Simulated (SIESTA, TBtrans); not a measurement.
# Green-function transport: 1 layer of LiF(001) between ordered CoFe, Fe at both faces (100) leads (relaxed at zero bias, lead layers held)

Aim: how much does the transmission of 1 layer of LiF(001) between ordered CoFe, Fe at both faces (100) leads (relaxed at zero bias, lead layers held) hang on the level of theory, and what does each level cost? The current runs along the third cell vector; the first and last atoms are layers of the leads.

Main program and level: SIESTA 5.4.2 and TBtrans 5.4.2; PBE, numerical atomic orbitals (DZP), PseudoDojo norm-conserving files converted to PSML; other levels are named step by step, in the first sound run; inputs show where later runs differ.

Most raw output is cut from this account.

### 1. Set-up

The cell holds 19 atoms: 8 Co, 9 Fe, 1 F and 1 Li. Cell: a = 2.857 Å, b = 2.857 Å, c = 27.356 Å, α = 90.0°, β = 90.0°, γ = 90.0°. Regions: left electrode layer, 6 atoms (3 Co and 3 Fe); scattering region, 7 atoms (2 Co, 3 Fe, 1 F and 1 Li); right electrode layer, 6 atoms (3 Co and 3 Fe). The structure's axis is c.

### 2. Relaxing the channel

Contact distances set the coupling to the leads, so they are relaxed before any transport step; the lead layers are held so that they stay copies of the electrode cell.

Input file RELAX.fdf:

```
SystemLabel RELAX
NumberOfAtoms 19
NumberOfSpecies 4
%block ChemicalSpeciesLabel
  1 27 Co
  2 26 Fe
  3 9 F
  4 3 Li
%endblock ChemicalSpeciesLabel
LatticeConstant 1.0 Ang
%block LatticeVectors
  2.857000 0.000000 0.000000
  0.000000 2.857000 0.000000
  0.000000 0.000000 27.356000
%endblock LatticeVectors
AtomicCoordinatesFormat Ang
%block AtomicCoordinatesAndAtomicSpecies
  0.000000 0.000000 0.714250 1
  1.428500 1.428500 2.142750 2
  0.000000 0.000000 3.571250 1
  1.428500 1.428500 4.999750 2
  0.000000 0.000000 6.428250 1
  1.428500 1.428500 7.856750 2
  0.000000 0.000000 9.285250 1
  1.428500 1.428500 10.713750 2
  1.428500 1.428500 12.963750 3
  0.000000 0.000000 12.963750 4
  1.428500 1.428500 15.213750 2
  0.000000 0.000000 16.642250 1
  1.428500 1.428500 18.070750 2
  0.000000 0.000000 19.499250 1
  1.428500 1.428500 20.927750 2
  0.000000 0.000000 22.356250 1
  1.428500 1.428500 23.784750 2
  0.000000 0.000000 25.213250 1
  1.428500 1.428500 26.641750 2
%endblock AtomicCoordinatesAndAtomicSpecies
%block DM.InitSpin
  1 1.80
  2 2.60
  3 1.80
  4 2.60
  5 1.80
  6 2.60
  7 1.80
  8 2.60
  11 2.60
  12 1.80
  13 2.60
  14 1.80
  15 2.60
  16 1.80
  17 2.60
  18 1.80
  19 2.60
%endblock DM.InitSpin
XC.Functional GGA
XC.Authors PBE
PAO.BasisSize DZP
PAO.EnergyShift 0.01 Ry
PAO.SplitNorm 0.15
Mesh.Cutoff 200 Ry
ElectronicTemperature 1200 K
Spin polarized
MaxSCFIterations 100
SCF.MustConverge false
SCF.DM.Tolerance 0.001
SCF.H.Tolerance 0.01 eV
SCF.Mixer.Method Pulay
SCF.Mixer.Weight 0.1
SCF.Mixer.History 8
WriteMullikenPop 1
PAO.Polarization.NonPerturbative true
%block kgrid.MonkhorstPack
  4 0 0 0.0
  0 4 0 0.0
  0 0 1 0.0
%endblock kgrid.MonkhorstPack
Diag.ParallelOverK true
MD.TypeOfRun Broyden
MD.Steps 14
MD.MaxForceTol 0.1 eV/Ang
MD.MaxDispl 0.15 Ang
Geometry.Must.Converge false
WriteForces true
WriteMDXmol true
%block Geometry.Constraints
  atom [1 -- 6]
  atom [14 -- 19]
%endblock Geometry.Constraints
```

On the command line:

```
$ OMP_NUM_THREADS=1 mpirun -n 4 siesta RELAX.fdf > relax.out
```

The job ended after 4 min (4 MPI ranks of Arm Neoverse V1, shared host; peak memory 1.1 GiB).

Relaxation path:

```tsv
step	energy less that of the first step (eV)
1	0.0000
2	-0.0180
3	-0.0488
4	-0.0530
```

The atoms that moved most (Å):

```tsv
atom	dx	dy	dz	length
Fe11	0.000	0.000	0.078	0.078
Fe8	0.000	0.000	-0.069	0.069
Fe13	0.000	0.000	0.010	0.010
F9	0.000	0.000	-0.007	0.007
Co7	0.000	0.000	0.007	0.007
```

Final coordinates:

```xyz
19
Lattice="2.8570 0.0000 0.0000 0.0000 2.8570 0.0000 0.0000 0.0000 27.3560" Properties=species:S:1:pos:R:3 pbc="T T T"
Co    0.0000    0.0000    0.7143
Fe    1.4285    1.4285    2.1428
Co    0.0000    0.0000    3.5713
Fe    1.4285    1.4285    4.9998
Co    0.0000    0.0000    6.4283
Fe    1.4285    1.4285    7.8568
Co    0.0000    0.0000    9.2919
Fe    1.4285    1.4285   10.6450
F     1.4285    1.4285   12.9567
Li    0.0000    0.0000   12.9632
Fe    1.4285    1.4285   15.2914
Co    0.0000    0.0000   16.6403
Fe    1.4285    1.4285   18.0804
Co    0.0000    0.0000   19.4993
Fe    1.4285    1.4285   20.9278
Co    0.0000    0.0000   22.3563
Fe    1.4285    1.4285   23.7848
Co    0.0000    0.0000   25.2133
Fe    1.4285    1.4285   26.6418
```

Numbers from this step:

```
free energy                            : -64861.1692 eV
Fermi energy                           : -4.079 eV
orbitals                               : 342
largest force component on a free atom : 0.09949 eV/Å
geometry steps                         : 5
```

Mulliken moment by atom:

```tsv
atom	Mulliken moment (μB)
Co1	1.77
Fe2	2.98
Co3	1.78
Fe4	2.98
Co5	1.78
Fe6	2.97
Co7	1.77
Fe8	3.12
F9	0.03
Li10	-0.04
Fe11	3.12
Co12	1.76
Fe13	2.97
Co14	1.78
Fe15	2.98
Co16	1.78
Fe17	2.98
Co18	1.77
Fe19	2.97
```

The path lists 4 of the run's 5 geometries; the energy of the last one is missing from the table. From the first geometry to the last the energy changes by -0.0581 eV.

### 3. One principal layer of the lead

This step: PBE, numerical atomic orbitals (DZP), PseudoDojo norm-conserving files converted to PSML; periodic bulk run (SIESTA 5.4.2).

System of this step: principal layer of the lead. The cell holds 6 atoms: 3 Co and 3 Fe. Its edges and angles: a = 2.857 Å, b = 2.857 Å, c = 8.571 Å, α = 90.0°, β = 90.0°, γ = 90.0°. The structure's axis is c.

The half-infinite leads enter through self-energies, which come from the Hamiltonian of one bulk principal layer. This run also gives the lead's Fermi level, to which the junction is matched.

Input file ELEC.fdf:

```
SystemLabel ELEC
NumberOfAtoms 6
NumberOfSpecies 4
%block ChemicalSpeciesLabel
  1 27 Co
  2 26 Fe
  3 9 F
  4 3 Li
%endblock ChemicalSpeciesLabel
LatticeConstant 1.0 Ang
%block LatticeVectors
  2.857000 0.000000 0.000000
  0.000000 2.857000 0.000000
  0.000000 0.000000 8.571000
%endblock LatticeVectors
AtomicCoordinatesFormat Ang
%block AtomicCoordinatesAndAtomicSpecies
  0.000000 0.000000 0.714250 1
  1.428500 1.428500 2.142750 2
  0.000000 0.000000 3.571250 1
  1.428500 1.428500 4.999750 2
  0.000000 0.000000 6.428250 1
  1.428500 1.428500 7.856750 2
%endblock AtomicCoordinatesAndAtomicSpecies
%block DM.InitSpin
  1 1.80
  2 2.60
  3 1.80
  4 2.60
  5 1.80
  6 2.60
%endblock DM.InitSpin
XC.Functional GGA
XC.Authors PBE
PAO.BasisSize DZP
PAO.EnergyShift 0.01 Ry
PAO.SplitNorm 0.15
Mesh.Cutoff 300 Ry
ElectronicTemperature 300 K
Spin polarized
MaxSCFIterations 200
SCF.MustConverge true
SCF.DM.Tolerance 0.0001
SCF.H.Tolerance 0.001 eV
SCF.Mixer.Method Pulay
SCF.Mixer.Weight 0.05
SCF.Mixer.History 10
WriteMullikenPop 1
PAO.Polarization.NonPerturbative true
%block kgrid.MonkhorstPack
  10 0 0 0.0
  0 10 0 0.0
  0 0 12 0.0
%endblock kgrid.MonkhorstPack
Diag.ParallelOverK true
TS.HS.Save true
TS.DE.Save true
```

On the command line:

```
$ OMP_NUM_THREADS=1 mpirun -n 4 siesta ELEC.fdf > periodic.lead.out
```

The job ended after 72 s (4 MPI ranks; peak memory 0.82 GiB).

Numbers from this step:

| Property | Result |
| --- | --- |
| free energy | -22719.1618 eV |
| Fermi energy | -3.780 eV |
| orbitals | 114 |
| largest coupling past the next principal layer | 0 eV |

Mulliken moment by atom:

```tsv
atom	Mulliken moment (μB)
Co1	1.74
Fe2	2.92
Co3	1.74
Fe4	2.92
Co5	1.74
Fe6	2.92
```

SIESTA lists orbital radii in bohr. The longest on the lead's atoms, 6.58 bohr, is 3.48 Å, so two such orbitals overlap up to 6.96 Å; the nearest atoms of layers two apart are 10.20 Å apart. The projectors of the pseudopotentials let the Hamiltonian reach a little farther than the overlap.

A principal layer may touch only the next one. The stored Hamiltonian has no element past the next layer.

### 4. The junction at zero bias, case PBE, DZP, periodic

This step: PBE, numerical atomic orbitals (DZP), PseudoDojo norm-conserving files converted to PSML; periodic run of the junction (SIESTA 5.4.2).

System of this step: 1 layer of LiF(001) between ordered CoFe, Fe at both faces (100) leads as built, then relaxed. The cell holds 19 atoms: 8 Co, 9 Fe, 1 F and 1 Li. Its edges and angles: a = 2.857 Å, b = 2.857 Å, c = 27.356 Å, α = 90.0°, β = 90.0°, γ = 90.0°. Regions: left electrode layer, 6 atoms (3 Co and 3 Fe); scattering region, 7 atoms (2 Co, 3 Fe, 1 F and 1 Li); right electrode layer, 6 atoms (3 Co and 3 Fe). The structure's axis is c.

The junction runs as a periodic cell, and its Hamiltonian is saved for the transmission.

Input file DEV.fdf:

```
SystemLabel DEV
NumberOfAtoms 19
NumberOfSpecies 4
%block ChemicalSpeciesLabel
  1 27 Co
  2 26 Fe
  3 9 F
  4 3 Li
%endblock ChemicalSpeciesLabel
LatticeConstant 1.0 Ang
%block LatticeVectors
  2.857000 0.000000 0.000000
  0.000000 2.857000 0.000000
  0.000000 0.000000 27.356000
%endblock LatticeVectors
AtomicCoordinatesFormat Ang
%block AtomicCoordinatesAndAtomicSpecies
  0.000000 0.000000 0.714250 1
  1.428500 1.428500 2.142750 2
  0.000000 0.000000 3.571250 1
  1.428500 1.428500 4.999750 2
  0.000000 0.000000 6.428250 1
  1.428500 1.428500 7.856750 2
  0.000000 0.000000 9.291886 1
  1.428500 1.428500 10.644975 2
  1.428500 1.428500 12.956727 3
  0.000000 0.000000 12.963228 4
  1.428500 1.428500 15.291372 2
  0.000000 -0.000000 16.640330 1
  1.428500 1.428500 18.080375 2
  0.000000 0.000000 19.499250 1
  1.428500 1.428500 20.927750 2
  0.000000 0.000000 22.356250 1
  1.428500 1.428500 23.784750 2
  0.000000 0.000000 25.213250 1
  1.428500 1.428500 26.641750 2
%endblock AtomicCoordinatesAndAtomicSpecies
%block DM.InitSpin
  1 1.80
  2 2.60
  3 1.80
  4 2.60
  5 1.80
  6 2.60
  7 1.80
  8 2.60
  11 2.60
  12 1.80
  13 2.60
  14 1.80
  15 2.60
  16 1.80
  17 2.60
  18 1.80
  19 2.60
%endblock DM.InitSpin
XC.Functional GGA
XC.Authors PBE
PAO.BasisSize DZP
PAO.EnergyShift 0.01 Ry
PAO.SplitNorm 0.15
Mesh.Cutoff 300 Ry
ElectronicTemperature 300 K
Spin polarized
MaxSCFIterations 200
SCF.MustConverge true
SCF.DM.Tolerance 0.0001
SCF.H.Tolerance 0.001 eV
SCF.Mixer.Method Pulay
SCF.Mixer.Weight 0.05
SCF.Mixer.History 10
WriteMullikenPop 1
PAO.Polarization.NonPerturbative true
%block kgrid.MonkhorstPack
  10 0 0 0.0
  0 10 0 0.0
  0 0 2 0.0
%endblock kgrid.MonkhorstPack
%block TS.Elecs
  Left
  Right
%endblock TS.Elecs
%block TS.Elec.Left
  HS ELEC.TSHS
  DM-init bulk
  chemical-potential Left
  semi-inf-direction -A3
  electrode-position 1
  bulk true
  Eta 0.0001 eV
  Out-of-core true
  tbt.Out-of-core false
%endblock TS.Elec.Left
%block TS.Elec.Right
  HS ELEC.TSHS
  DM-init bulk
  chemical-potential Right
  semi-inf-direction +A3
  electrode-position end -1
  bulk true
  Eta 0.0001 eV
  Out-of-core true
  tbt.Out-of-core false
%endblock TS.Elec.Right
%block TS.ChemPots
  Left
  Right
%endblock TS.ChemPots
%block TS.ChemPot.Left
  mu V/2
  contour.eq
    begin
      C-Left
      T-Left
    end
%endblock TS.ChemPot.Left
%block TS.Contour.C-Left
  part circle
  from -120.0 eV + V/2 to -10 kT + V/2
  points 40
  method g-legendre
%endblock TS.Contour.C-Left
%block TS.Contour.T-Left
  part tail
  from prev to inf
  points 10
  method g-fermi
%endblock TS.Contour.T-Left
%block TS.ChemPot.Right
  mu -V/2
  contour.eq
    begin
      C-Right
      T-Right
    end
%endblock TS.ChemPot.Right
%block TS.Contour.C-Right
  part circle
  from -120.0 eV - V/2 to -10 kT - V/2
  points 40
  method g-legendre
%endblock TS.Contour.C-Right
%block TS.Contour.T-Right
  part tail
  from prev to inf
  points 10
  method g-fermi
%endblock TS.Contour.T-Right
TS.Elecs.Neglect.Principal true
TS.Contours.Eq.Pole 2.5 eV
%block TS.Contours.nEq
  neq
%endblock TS.Contours.nEq
%block TS.Contour.nEq.neq
  part line
  from -|V|/2 - 5 kT to |V|/2 + 5 kT
  delta 0.02 eV
  method mid-rule
%endblock TS.Contour.nEq.neq
Diag.ParallelOverK true
SaveElectrostaticPotential true
DM.UseSaveDM true
SolutionMethod diagon
TS.HS.Save true
```

On the command line:

```
$ OMP_NUM_THREADS=1 mpirun -n 4 siesta DEV.fdf > periodic.scf0.out
```

The job ended after 7.4 min (4 MPI ranks; peak memory 1.1 GiB).

This step gave:

* free energy: -64861.3343 eV
* Fermi energy: -3.943 eV
* orbitals: 342

Mulliken moment by atom:

```tsv
atom	Mulliken moment (μB)
Co1	1.74
Fe2	2.92
Co3	1.73
Fe4	2.93
Co5	1.73
Fe6	2.91
Co7	1.72
Fe8	3.09
F9	0.04
Li10	-0.05
Fe11	3.09
Co12	1.71
Fe13	2.90
Co14	1.73
Fe15	2.92
Co16	1.73
Fe17	2.92
Co18	1.74
Fe19	2.92
```

This run is periodic; the leads' self-energies come in only at the next step.

### 5. T(E) at 0 V, case PBE, DZP, periodic

This step: PBE, numerical atomic orbitals (DZP), PseudoDojo norm-conserving files converted to PSML; Hamiltonian of the periodic cell between leads' self-energies (TBtrans 5.4.2).

With the Hamiltonian fixed, the transmission follows on an energy grid along the real axis; no further self-consistency is needed.

Input file TBT.fdf:

```
TS.Voltage 0 eV
TBT.HS DEV.TSHS
%block TBT.k
  18 0 0 0.0
  0 18 0 0.0
  0 0 1 0.0
%endblock TBT.k
%block TBT.Contour.line
  from -1.02 eV to 1.02 eV
  delta 0.04 eV
  method mid-rule
%endblock TBT.Contour.line
TBT.T.Bulk true
TBT.DOS.Gf true
TBT.T.Eig 0
TBT.Elecs.Eta 0.0001 eV
%include DEV.fdf
```

On the command line:

```
$ OMP_NUM_THREADS=1 mpirun -n 4 tbtrans TBT.fdf > periodic.tbt0.out
```

It took 11 min on 4 MPI ranks; peak memory 0.29 GiB.

Numbers from this step:

```yaml
transmission_of_spin_up: 0.1535
transmission_of_spin_down: 0.03687
open_channels_spin_up: 1.157
open_channels_spin_down: 0.7736
conductance: 0.1031 G₀
conductance_per_area: 9.78e13 S/m²
```

Each spin. Transmission against energy, zero at the Fermi level:

```tsv
energy (eV)	up	down
-1.000	0.0946	0.0788
-0.960	0.0901	0.0848
-0.880	0.0897	0.0555
-0.840	0.102	0.0587
-0.800	0.106	0.0581
-0.720	0.131	0.0548
-0.680	0.124	0.0525
-0.640	0.141	0.0365
-0.560	0.141	0.0263
-0.520	0.143	0.0122
-0.480	0.155	0.00529
-0.440	0.145	0.00467
-0.400	0.158	0.00401
-0.360	0.150	0.00168
-0.280	0.149	0.00128
-0.240	0.143	0.00170
-0.200	0.139	0.00432
-0.120	0.154	0.0338
-0.080	0.157	0.0485
-0.040	0.154	0.0680
0.000	0.153	0.0369
0.040	0.152	0.0527
0.080	0.154	0.0805
0.120	0.148	0.101
0.200	0.143	0.0954
0.240	0.151	0.0958
0.280	0.150	0.0903
0.360	0.154	0.112
0.400	0.154	0.133
0.440	0.155	0.128
0.520	0.141	0.169
0.560	0.142	0.170
0.640	0.152	0.239
0.680	0.136	0.218
0.720	0.137	0.227
0.800	0.141	0.304
0.840	0.129	0.284
0.880	0.129	0.328
0.960	0.132	0.373
1.000	0.132	0.382
```

At the mean Fermi level; k in fractions of b1, b2. Transmission by k, spin up, the first 40 of 164 rows:

```tsv
k1	k2	weight	t
-0.4444	0	0.006173	0.2544
-0.3889	0	0.006173	0.02631
-0.3333	0	0.006173	0.136
-0.2778	0	0.006173	0.2699
-0.2222	0	0.006173	0.3923
-0.1667	0	0.006173	0.4846
-0.1111	0	0.006173	0.5435
-0.05556	0	0.006173	0.5746
0	0	0.003086	0.5842
0.5	0	0.003086	1.43e-9
-0.4444	0.05556	0.006173	0.1567
-0.3889	0.05556	0.006173	0.04787
-0.3333	0.05556	0.006173	0.1446
-0.2778	0.05556	0.006173	0.2663
-0.2222	0.05556	0.006173	0.3826
-0.1667	0.05556	0.006173	0.474
-0.1111	0.05556	0.006173	0.5335
-0.05556	0.05556	0.006173	0.565
0	0.05556	0.006173	0.5746
0.05556	0.05556	0.006173	0.565
0.1111	0.05556	0.006173	0.5335
0.1667	0.05556	0.006173	0.474
0.2222	0.05556	0.006173	0.3826
0.2778	0.05556	0.006173	0.2663
0.3333	0.05556	0.006173	0.1446
0.3889	0.05556	0.006173	0.04787
0.4444	0.05556	0.006173	0.1567
0.5	0.05556	0.006173	0.6778
-0.4444	0.1111	0.006173	0.07212
-0.3889	0.1111	0.006173	0.01304
-0.3333	0.1111	0.006173	0.07145
-0.2778	0.1111	0.006173	0.03835
-0.2222	0.1111	0.006173	0.37
-0.1667	0.1111	0.006173	0.4407
-0.1111	0.1111	0.006173	0.5006
-0.05556	0.1111	0.006173	0.5335
0	0.1111	0.006173	0.5435
0.05556	0.1111	0.006173	0.5335
0.1111	0.1111	0.006173	0.5006
0.1667	0.1111	0.006173	0.4407
```

Mulliken DOS an atom, spin up over height of the atomic layer and energy from the Fermi level.

Ten even steps from '_' (0.019 states/eV) to '@' (0.292 states/eV), each cell a mean:
```
====__==--==
====__==--==
====__==--==
====__==--==
==++__++====
====__======
==++__++====
==++__======
====__======
====__======
==++__++==++
====__====++
++++__++==++
====__======
====__======
====__======
====__======
====__======
====__====++
++==__======
**==__==****
@@++__**@@@@
```
Columns: height of the atomic layer (Å) from 9.29 to 18.1 (not evenly spaced); rows upwards: energy from the Fermi level (eV) from -1 to 1.

At the mean Fermi level; k in fractions of b1, b2. Transmission by k, spin down, the first 40 of 164 rows:

```tsv
k1	k2	weight	t
-0.4444	0	0.006173	0.02054
-0.3889	0	0.006173	0.08431
-0.3333	0	0.006173	3.41e-5
-0.2778	0	0.006173	1.24e-9
-0.2222	0	0.006173	5.64e-8
-0.1667	0	0.006173	0.1963
-0.1111	0	0.006173	0.1796
-0.05556	0	0.006173	0.01386
0	0	0.003086	0.005468
0.5	0	0.003086	0.004152
-0.4444	0.05556	0.006173	0.05081
-0.3889	0.05556	0.006173	0.08121
-0.3333	0.05556	0.006173	0.01395
-0.2778	0.05556	0.006173	4.59e-10
-0.2222	0.05556	0.006173	6.65e-9
-0.1667	0.05556	0.006173	0.2507
-0.1111	0.05556	0.006173	0.06981
-0.05556	0.05556	0.006173	0.002863
0	0.05556	0.006173	0.01386
0.05556	0.05556	0.006173	0.002863
0.1111	0.05556	0.006173	0.06981
0.1667	0.05556	0.006173	0.2507
0.2222	0.05556	0.006173	6.65e-9
0.2778	0.05556	0.006173	4.59e-10
0.3333	0.05556	0.006173	0.01395
0.3889	0.05556	0.006173	0.08121
0.4444	0.05556	0.006173	0.05081
0.5	0.05556	0.006173	0.01785
-0.4444	0.1111	0.006173	0.002954
-0.3889	0.1111	0.006173	0.225
-0.3333	0.1111	0.006173	0.2265
-0.2778	0.1111	0.006173	7.11e-10
-0.2222	0.1111	0.006173	1.29e-9
-0.1667	0.1111	0.006173	0.002363
-0.1111	0.1111	0.006173	0.002827
-0.05556	0.1111	0.006173	0.06981
0	0.1111	0.006173	0.1796
0.05556	0.1111	0.006173	0.06981
0.1111	0.1111	0.006173	0.002827
0.1667	0.1111	0.006173	0.002363
```

Mulliken DOS an atom, spin down over height of the atomic layer and energy from the Fermi level.

Values in states/eV, 22 rows by 6 columns, each cell a mean:
```
1.35 2.50 0.09 2.59 1.30 1.48
1.44 1.44 0.04 1.43 1.38 1.62
1.57 1.30 0.05 1.29 1.51 1.57
1.99 1.39 0.07 1.41 1.86 1.73
3.20 1.74 0.07 1.73 2.80 2.07
1.70 1.39 0.05 1.33 1.57 1.97
1.21 1.13 0.04 1.14 1.16 1.83
0.88 1.05 0.04 1.07 0.83 1.57
0.67 1.18 0.05 1.21 0.62 1.31
0.42 0.94 0.04 0.97 0.37 0.97
0.22 0.71 0.03 0.71 0.20 0.52
0.17 0.78 0.03 0.78 0.16 0.46
0.09 0.38 0.01 0.37 0.09 0.22
0.04 0.16 0.00 0.16 0.04 0.08
0.02 0.15 0.00 0.15 0.02 0.07
0.02 0.09 0.00 0.09 0.02 0.05
0.07 0.37 0.01 0.44 0.07 0.31
0.10 0.52 0.01 0.63 0.11 0.45
0.08 0.09 0.01 0.09 0.08 0.09
0.28 0.16 0.01 0.15 0.26 0.13
0.42 0.19 0.02 0.19 0.41 0.11
0.53 0.23 0.02 0.22 0.53 0.11
```
Columns: height of the atomic layer (Å) from 9.29 to 18.1 (not evenly spaced); rows upwards: energy from the Fermi level (eV) from -1 to 1.

Each spin. Open channels of the lead against energy, zero at the Fermi level:

```tsv
energy (eV)	up	down
-1.000	1.20	0.986
-0.920	0.987	0.863
-0.800	0.928	0.875
-0.720	0.941	0.567
-0.600	0.978	0.210
-0.520	0.978	0.173
-0.440	1.00	0.160
-0.320	1.09	0.194
-0.240	1.11	0.299
-0.160	1.10	0.373
-0.040	1.13	0.595
0.000	1.16	0.774
0.040	1.16	0.866
0.160	1.14	1.79
0.240	1.19	2.01
0.320	1.17	2.26
0.440	1.24	2.45
0.520	1.22	2.43
0.600	1.23	2.44
0.720	1.23	2.22
0.800	1.23	2.32
0.920	1.21	1.78
1.000	1.23	1.66
```

Each spin; device region. Density of states against energy, zero at the Fermi level; read off at these points; values in states/eV:

```tsv
energy (eV)	up	down
-1.000	1.39	1.67
-0.920	1.03	1.52
-0.800	0.766	1.05
-0.720	0.796	0.496
-0.600	0.783	0.236
-0.520	0.761	0.187
-0.480	0.810	0.164
-0.440	0.759	0.252
-0.320	0.763	0.362
-0.240	0.746	0.411
-0.160	0.970	1.16
-0.040	0.806	3.48
0.000	0.823	1.78
0.040	0.823	2.23
0.080	0.838	3.04
0.160	0.781	4.17
0.240	0.800	5.95
0.320	0.788	5.36
0.440	0.829	6.73
0.520	0.774	8.28
0.600	0.808	14.9
0.640	0.832	9.81
0.720	0.764	9.07
0.800	0.795	8.04
0.920	0.766	6.59
1.000	0.787	14.1
```

The conductance is 0.103 G0. By hand: With G0 = 2e²/h = 77.48 µS, G = 0.103 × 77.48 µS = 7.99 µS, a resistance of 125 kΩ a cell. Per area that is a resistance of 0.0102 Ω µm².

[end of part 1 of 2]

[Logs are printed without paths, hosts, clocks, repeated set-up lines and the standing remarks that a program may print on its own settings, such as how far it seeks lower states.]

[Hosts, paths, dates, database ids (printed as entryN), source tags and the programs' standing remarks are cut or masked in the printed files.]
